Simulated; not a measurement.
# Calculated records

## A hypothetical structure for TaIn

The structure is trigonal, space group R-3m (No. 166). The conventional cell has a = 3.042 Å, b = 3.042 Å, c = 14.762 Å, α = 90.00°, β = 90.00°, γ = 120.00°. Ta has 6 In at 3.02 Å and 6 Ta at 3.04 Å nearest. Nearest to In lie 6 Ta at 3.02 Å and 6 In at 3.04 Å. Farther neighbours are not listed.

```xyz
2
Lattice="1.5210 0.8782 4.9206 -1.5210 0.8782 4.9206 0.0000 -1.7563 4.9206" Properties=species:S:1:pos:R:3 pbc="T T T"
Ta    0.0000    0.0000    7.3809
In    0.0000    0.0000    0.0000
```

- method: DFT, r2SCAN, plane-wave PAW, files of the set soft_1, scalar-relativistic, no spin, cell and ions relaxed at zero pressure; PAW set soft_1 (and 1 further level or step)
- program: unnamed code
- settings of one run: cutoff 500 eV, 10×10×10 k-mesh, Fermi-Dirac occupations, smearing width 0.05 eV, PAW set soft 1
- cost: 2 runs, 34 s in all on 4 threads of Arm Neoverse N1, shared host (the runs of this entry)
- notes: Bands cross the Fermi level, so it is a metal or semimetal at this level. Spin-orbit coupling is left out, which can matter for elements this heavy. The runs have no spin, and magnetism wasn’t tested.
- space group, relaxed: R-3m
- conventional cell: a = 3.042, b = 3.042, c = 14.762 Å; α = 90.0°, β = 90.0°, γ = 120.0°
- volume per atom: 19.72 Å³ (guess 21.02)

TaIn relaxes to R-3m with a = 3.042, b = 3.042 and c = 14.762 Å. The guessed volume was 7 % too large.

[Logs are printed without paths, hosts, clocks, repeated set-up lines and the standing remarks that a program may print on its own settings, such as how far it seeks lower states.]

[Hosts, paths, dates, database ids (printed as entryN), source tags and the programs' standing remarks are cut or masked in the printed files.]
